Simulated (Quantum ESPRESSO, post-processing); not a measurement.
# ordered Ga(1-x)Al(x)N in the cubic cell, stepped through the share x of Al, part 7 of 7

Wanted: a table for ordered Ga(1-x)Al(x)N in the cubic cell against the share x of Al, and what can be fitted to it.

Quantum ESPRESSO 7.5; plane-wave DFT, PBE, GBRV ultrasoft pseudopotentials.

So far. Step 8 (Variable-cell relaxation, 0.5):  The last row is no step: it is a fresh SCF in the final cell with a new plane-wave basis, -0 meV from the row before. Step 11 (Relaxing cell and ions, 0.75):  The last row is no step: it is a fresh SCF in the final cell with a new plane-wave basis, -1 meV from the row before.

**14. Variable-cell relaxation, 1**

System of this step: Ga(1-x)Al(x)N, x = 4/4, cubic cell. The structure is cubic, space group F-43m (No. 216). Conventional cell: a = 4.400 Å, b = 4.400 Å, c = 4.400 Å, α = 90.00°, β = 90.00°, γ = 90.00°. Al has 4 N at 1.91 Å nearest. N has 4 Al at 1.91 Å nearest. Farther neighbours and most contacts between anions are not listed.

File m4.relax.in:

```
&control
  prefix = 'm4.relax'
  outdir = './out'
  pseudo_dir = './pseudo'
  nstep = 60
  forc_conv_thr = 0.0004
  calculation = 'vc-relax'
/
&system
  ibrav = 0
  nat = 8
  ntyp = 2
  ecutwfc = 50
  ecutrho = 250
  occupations = 'fixed'
/
&electrons
  conv_thr = 1e-10
  mixing_beta = 0.6
  electron_maxstep = 120
/
&ions
/
&cell
  cell_dofree = 'xyz'
  press_conv_thr = 0.3
/
ATOMIC_SPECIES
  Al  26.9815  al_pbe_v1.uspp.F.UPF
  N   14.0070  n_pbe_v1.2.uspp.F.UPF
CELL_PARAMETERS angstrom
  4.40000000000000 0.00000000000000 0.00000000000000
  0.00000000000000 4.40000000000000 0.00000000000000
  0.00000000000000 0.00000000000000 4.40000000000000
ATOMIC_POSITIONS crystal
  Al  0.000000000000 0.000000000000 0.000000000000
  Al  0.500000000000 0.500000000000 0.000000000000
  Al  0.500000000000 0.000000000000 0.500000000000
  Al  0.000000000000 0.500000000000 0.500000000000
  N   0.250000000000 0.250000000000 0.250000000000
  N   0.750000000000 0.750000000000 0.250000000000
  N   0.750000000000 0.250000000000 0.750000000000
  N   0.250000000000 0.750000000000 0.750000000000
K_POINTS automatic
  4 4 4 0 0 0
```

The run is started by

```console
$ OMP_NUM_THREADS=1 mpirun -n 4 pw.x -nk 4 -in m4.relax.in > m4.relax.out
```

The program printed:

```text
[banner, memory and clock lines left out]
Program PWSCF v.7.5 starts
[...]
Message from routine setup:
[...]
number of electrons       =        32.00
     number of Kohn-Sham states=           16
     kinetic-energy cutoff     =      50.0000  Ry
     charge density cutoff     =     250.0000  Ry
[...]
number of k points=    10
[...]
Dense  grid:    38401 G-vectors     FFT dimensions: (  45,  45,  45)
[...]
Starting wfcs are   32 randomized atomic wfcs
[...]
estimated scf accuracy    <       2.43355738 Ry
[...]
estimated scf accuracy    <       0.74070136 Ry
[...]
estimated scf accuracy    <       0.02999232 Ry
[...]
estimated scf accuracy    <       0.03027534 Ry
[...]
estimated scf accuracy    <       0.00334737 Ry
[...]
estimated scf accuracy    <       0.00044737 Ry
[...]
estimated scf accuracy    <       0.00001070 Ry
[...]
estimated scf accuracy    <       0.00007877 Ry
[...]
estimated scf accuracy    <       0.00000879 Ry
[...]
estimated scf accuracy    <       0.00000044 Ry
[...]
estimated scf accuracy    <       0.00000293 Ry
[...]
estimated scf accuracy    <       0.00000066 Ry
[...]
estimated scf accuracy    <          7.0E-09 Ry
[...]
estimated scf accuracy    <          4.3E-09 Ry
[...]
estimated scf accuracy    <       0.00000003 Ry
[...]
estimated scf accuracy    <          1.6E-10 Ry
[...]
highest occupied level (ev):     6.7369
!    total energy              =    -108.19131873 Ry
     estimated scf accuracy    <          4.6E-11 Ry
[...]
one-electron contribution =      -4.91630039 Ry
     hartree contribution      =      22.79643872 Ry
     xc contribution           =     -39.50605611 Ry
     ewald contribution        =     -86.56540095 Ry
     convergence has been achieved in  17 iterations
[...]
Total force =     0.000002     Total SCF correction =     0.000000
[...]
estimated scf accuracy    <       0.00000713 Ry
[...]
estimated scf accuracy    <       0.00000245 Ry
[...]
estimated scf accuracy    <       0.00000010 Ry
[...]
estimated scf accuracy    <       0.00000008 Ry
[...]
estimated scf accuracy    <          2.8E-09 Ry
[...]
estimated scf accuracy    <          1.8E-09 Ry
[...]
highest occupied level (ev):     6.6967
!    total energy              =    -108.19137846 Ry
     estimated scf accuracy    <          1.7E-12 Ry
[...]
one-electron contribution =      -5.08092137 Ry
     hartree contribution      =      22.82702530 Ry
     xc contribution           =     -39.48527872 Ry
     ewald contribution        =     -86.45220367 Ry
     convergence has been achieved in   7 iterations
[...]
Total force =     0.000001     Total SCF correction =     0.000000
[...]
number of electrons       =        32.00
     number of Kohn-Sham states=           16
     kinetic-energy cutoff     =      50.0000  Ry
     charge density cutoff     =     250.0000  Ry
[...]
number of k points=    10
[...]
Dense  grid:    38497 G-vectors     FFT dimensions: (  45,  45,  45)
[...]
Starting wfcs are   32 randomized atomic wfcs
[...]
estimated scf accuracy    <       2.38476066 Ry
[...]
estimated scf accuracy    <       0.69863703 Ry
[...]
estimated scf accuracy    <       0.02854329 Ry
[...]
estimated scf accuracy    <       0.02832268 Ry
[...]
estimated scf accuracy    <       0.00292193 Ry
[...]
estimated scf accuracy    <       0.00070569 Ry
[...]
estimated scf accuracy    <       0.00000201 Ry
[...]
estimated scf accuracy    <       0.00005171 Ry
[...]
estimated scf accuracy    <       0.00000050 Ry
[...]
estimated scf accuracy    <       0.00000078 Ry
[...]
estimated scf accuracy    <       0.00000046 Ry
[...]
estimated scf accuracy    <       0.00000003 Ry
[...]
estimated scf accuracy    <          8.8E-10 Ry
[...]
estimated scf accuracy    <          2.6E-09 Ry
[...]
estimated scf accuracy    <          2.3E-10 Ry
[...]
highest occupied level (ev):     6.6967
!    total energy              =    -108.19139615 Ry
     estimated scf accuracy    <          3.0E-11 Ry
[...]
one-electron contribution =      -5.08097098 Ry
     hartree contribution      =      22.82706570 Ry
     xc contribution           =     -39.48528720 Ry
     ewald contribution        =     -86.45220367 Ry
     convergence has been achieved in  16 iterations
[...]
Total force =     0.000001     Total SCF correction =     0.000000
[...]
```

Elapsed: 17 s, on 4 MPI ranks of Arm Neoverse V1, shared host; peak memory 0.32 GiB.

Relaxation path:

```
step  energy less that of the first step (eV)  largest force (eV/Å)  volume (Å³)
   1                                   0.0000                0.0000        85.18
   2                                  -0.0008                0.0000        85.52
   3                                  -0.0011                0.0000        85.52
```

```
conventional cell, symmetrised  before  after  change
                         a (Å)   4.400  4.406  +0.1 %
                         b (Å)   4.400  4.406  +0.1 %
                         c (Å)   4.400  4.406  +0.1 %
              volume (Å³/atom)   10.65  10.69  +0.4 %
```

The relaxed structure:

```cif
data_structure
_symmetry_space_group_name_H-M 'P 1'
_symmetry_Int_Tables_number 1
_cell_length_a 4.4058
_cell_length_b 4.4058
_cell_length_c 4.4058
_cell_angle_alpha 90.000
_cell_angle_beta 90.000
_cell_angle_gamma 90.000
_cell_volume 85.52
loop_
_atom_site_label
_atom_site_type_symbol
_atom_site_fract_x
_atom_site_fract_y
_atom_site_fract_z
_atom_site_occupancy
Al1 Al 0.00000 0.00000 0.00000 1
Al2 Al 0.50000 0.50000 0.00000 1
Al3 Al 0.50000 0.00000 0.50000 1
Al4 Al 0.00000 0.50000 0.50000 1
N5 N 0.25000 0.25000 0.25000 1
N6 N 0.75000 0.75000 0.25000 1
N7 N 0.75000 0.25000 0.75000 1
N8 N 0.25000 0.75000 0.75000 1
```

 The last row is no step: it is a fresh SCF in the final cell with a new plane-wave basis, -0 meV from the row before.

This step gave:

| Item | Value |
| --- | --- |
| free energy | -1472.0189 eV |
| valence top, on the run's zero | 6.697 eV |

**15. Ground state, 1**

File m4.scf.in:

```
&control
  prefix = 'm4.scf'
  outdir = './out'
  pseudo_dir = './pseudo'
  calculation = 'scf'
  tprnfor = .true.
/
&system
  ibrav = 0
  nat = 8
  ntyp = 2
  ecutwfc = 40
  ecutrho = 200
  occupations = 'fixed'
  nbnd = 20
/
&electrons
  conv_thr = 1e-09
  mixing_beta = 0.6
  electron_maxstep = 120
/
ATOMIC_SPECIES
  Al  26.9815  al_pbe_v1.uspp.F.UPF
  N   14.0070  n_pbe_v1.2.uspp.F.UPF
CELL_PARAMETERS angstrom
  4.40576119600000 0.00000000000000 0.00000000000000
  0.00000000000000 4.40576119600000 0.00000000000000
  0.00000000000000 0.00000000000000 4.40576119600000
ATOMIC_POSITIONS crystal
  Al  0.000000000000 0.000000000000 0.000000000000
  Al  0.500000000000 0.500000000000 0.000000000000
  Al  0.500000000000 0.000000000000 0.500000000000
  Al  0.000000000000 0.500000000000 0.500000000000
  N   0.250000062000 0.250000062000 0.250000062000
  N   0.749999938000 0.749999938000 0.250000062000
  N   0.749999938000 0.250000062000 0.749999938000
  N   0.250000062000 0.749999938000 0.749999938000
K_POINTS automatic
  6 6 6 0 0 0
```

The run is started by

```console
$ OMP_NUM_THREADS=1 mpirun -n 4 pw.x -nk 4 -in m4.scf.in > m4.scf.out
```

The program printed:

```text
[banner, memory and clock lines left out]
Program PWSCF v.7.5 starts
[...]
Message from routine setup:
[...]
number of electrons       =        32.00
     number of Kohn-Sham states=           20
     kinetic-energy cutoff     =      40.0000  Ry
     charge density cutoff     =     200.0000  Ry
[...]
number of k points=    20
[...]
Dense  grid:    27609 G-vectors     FFT dimensions: (  40,  40,  40)
[...]
Starting wfcs are   32 randomized atomic wfcs
[...]
estimated scf accuracy    <       2.40908393 Ry
[...]
estimated scf accuracy    <       0.82732603 Ry
[...]
estimated scf accuracy    <       0.02005271 Ry
[...]
estimated scf accuracy    <       0.01933774 Ry
[...]
estimated scf accuracy    <       0.00165816 Ry
[...]
estimated scf accuracy    <       0.00027186 Ry
[...]
estimated scf accuracy    <       0.00006389 Ry
[...]
estimated scf accuracy    <       0.00001810 Ry
[...]
estimated scf accuracy    <       0.00000014 Ry
[...]
estimated scf accuracy    <       0.00000010 Ry
[...]
estimated scf accuracy    <       0.00000030 Ry
[...]
estimated scf accuracy    <       0.00000010 Ry
[...]
estimated scf accuracy    <       0.00000005 Ry
[...]
estimated scf accuracy    <       0.00000005 Ry
[...]
highest occupied, lowest unoccupied level (ev):     6.6966    9.9955
!    total energy              =    -108.19081101 Ry
     estimated scf accuracy    <          5.3E-10 Ry
[...]
one-electron contribution =      -5.07901794 Ry
     hartree contribution      =      22.82529793 Ry
     xc contribution           =     -39.48488734 Ry
     ewald contribution        =     -86.45220366 Ry
     convergence has been achieved in  15 iterations
[...]
Total force =     0.000001     Total SCF correction =     0.000000
[...]
```

Wall time 7.5 s (4 MPI ranks); peak memory 0.27 GiB; 30 s of CPU time.

Read from the output:

| Quantity | Value |
| --- | --- |
| free energy | -1472.0110 eV |
| conduction bottom, on the run's zero | 9.995 eV |
| gap by band count | 3.299 eV |

**16. Complex band structure, 1**

File m4.cbs.in:

```
&inputcond
  outdir = './out'
  prefixl = 'm4.scf'
  band_file = 'm4.cbs'
  ikind = 0
  ewind = 4.0
  epsproj = 1e-05
  nz1 = 7
  energy0 = 5.6
  denergy = -0.2
/
3
  0.00000000 0.00000000 1.00000000
  0.50000000 0.00000000 1.00000000
  0.50000000 0.50000000 1.00000000
34
```

The run is started by

```console
$ OMP_NUM_THREADS=1 mpirun -n 4 pwcond.x -in m4.cbs.in > m4.cbs.out
```

The program printed:

```text
[banner, memory and clock lines left out]
Program PWCOND v.7.5 starts

          URL

     ./out/m4.scf.save/

     IMPORTANT: XC functional enforced from input :
     Exchange-correlation= PBE
                           (   1   4   3   4   0   0   0)
     Any further DFT definition will be discarded
     Please, verify this is what you really want

     Reading collected, re-writing distributed wavefunctions

===== INPUT FILE containing the left lead =====

     GEOMETRY:

     lattice parameter (alat)  =       8.3257  a.u.
[...]
0.3119561   0.0000000  -1.0000000
   0.3119928  -0.0000000  -1.0000000
   0.3121148   0.0000000  -1.0000000
   0.3121148   0.0000000  -1.0000000
 Left moving states:
   k1(2pi/a)   k2(2pi/a)   E-Ef (eV)
  -0.3119557   0.0000000  -1.0000000
  -0.3119928   0.0000000  -1.0000000
  -0.3121149   0.0000000  -1.0000000
  -0.3121149   0.0000000  -1.0000000

Note: The following floating-point exceptions are signalling: IEEE_UNDERFLOW_FLAG
Note: The following floating-point exceptions are signalling: IEEE_UNDERFLOW_FLAG
Note: The following floating-point exceptions are signalling: IEEE_UNDERFLOW_FLAG
Note: The following floating-point exceptions are signalling: IEEE_UNDERFLOW_FLAG
```

The job ended after 3.9 min (4 MPI ranks; peak memory 0.33 GiB; 16 min of CPU time).

K across = (0, 0) in the cell's reciprocal vectors; values within 0.0025 1/Å of each other count once, columns are sorted by size at each energy, a dash where no further value was kept. The Im kz of the slowest decaying states by energy, zero at the highest filled level of the SCF mesh:

```
energy (eV)  decay 1 (Å⁻¹)  decay 2 (Å⁻¹)  decay 3 (Å⁻¹)
      -1.00          0.306          0.347          0.721
      -0.60          0.342          0.409          0.689
      -0.40          0.353          0.433          0.672
       0.00          0.013          0.018          0.366
       0.20          0.124          0.265          0.368
       0.60            0.2          0.367          0.436
       0.80          0.222          0.363          0.492
       1.20          0.252           0.35          0.517
       1.60          0.267          0.328          0.468
       1.80           0.27          0.315          0.442
       2.20          0.268           0.28          0.381
       2.40          0.257          0.262          0.346
       2.80          0.198          0.243           0.26
       3.00          0.156          0.203          0.228
       3.40          0.185          0.559          0.787
       3.80          0.101          0.552          0.803
       4.00          0.547           0.81           1.10
       4.40          0.536           0.82           1.05
       4.60          0.529          0.824           1.03
       5.00          0.512           0.83          0.977
       5.20          0.503          0.832          0.949
       5.60          0.481          0.833           0.89
```

**17. The series side by side**

The series in one table:

```
the share x of Al  gap on the mesh (eV)  peak of the slowest decay at Γ (1/Å)  energy of that peak over the valence top (eV)  peak of the slowest decay at (1/2, 0) (1/Å)  peak of the slowest decay at (1/2, 1/2) (1/Å)
                0                 1.563                                 0.122                                            0.8                                        0.478                                           0.37
             0.25                 2.155                                 0.166                                              1                                        0.477                                          0.372
              0.5                 2.643                                 0.195                                            1.2                                        0.535                                          0.379
             0.75                 3.287                                  0.24                                            1.6                                        0.539                                          0.376
                1                 3.299                                  0.27                                            1.8                                            -                                              -
```

**18. Summary of results**

```yaml
gap_on_the_mesh_at_0_and_at_1: 1.56, 3.30 eV
peak_of_the_slowest_decay_at_gamma_at_0_and_at_1: 0.12, 0.27 1/Å
energy_of_that_peak_over_the_valence_top_at_0_and_at_1: 0.80, 1.80 eV
peak_of_the_slowest_decay_at_1_over_2_0_at_0_and_at_0p75: 0.48, 0.54 1/Å
```

The series holds 5 members (PBE, GBRV ultrasoft). From 0 to 1 the gap on the mesh rises from 1.56 to 3.30 eV. Against the straight line between the ends it bows by b = -1.22 eV in y = line − b x(1 − x). From 0 to 1 the peak of the slowest decay at Γ rises from 0.12 to 0.27 1/Å. Against the straight line between the ends it bows by b = -0.02 1/Å in y = line − b x(1 − x). From 0 to 1 the energy of that peak over the valence top rises from 0.80 to 1.80 eV. Against the straight line between the ends it bows by b = +0.19 eV in y = line − b x(1 − x). From 0 to 0.75 the peak of the slowest decay at (1/2, 0) goes from 0.48 to 0.54 1/Å, not quite steadily. One ordered pattern stands for each alloy; the cell folds X onto Γ; semilocal gaps and decay constants are too small; no spin-orbit coupling.

[Logs are printed without paths, hosts, clocks, repeated set-up lines and the standing remarks that a program may print on its own settings, such as how far it seeks lower states.]

[Hosts, paths, dates, database ids (printed as entryN), source tags and the programs' standing remarks are cut or masked in the printed files.]

[Maps of the electrostatic potential energy from the unnamed code leave out the sawtooth potential of an applied field or a dipole correction, so their vacuum need not be flat; planar profiles and work functions include it.]
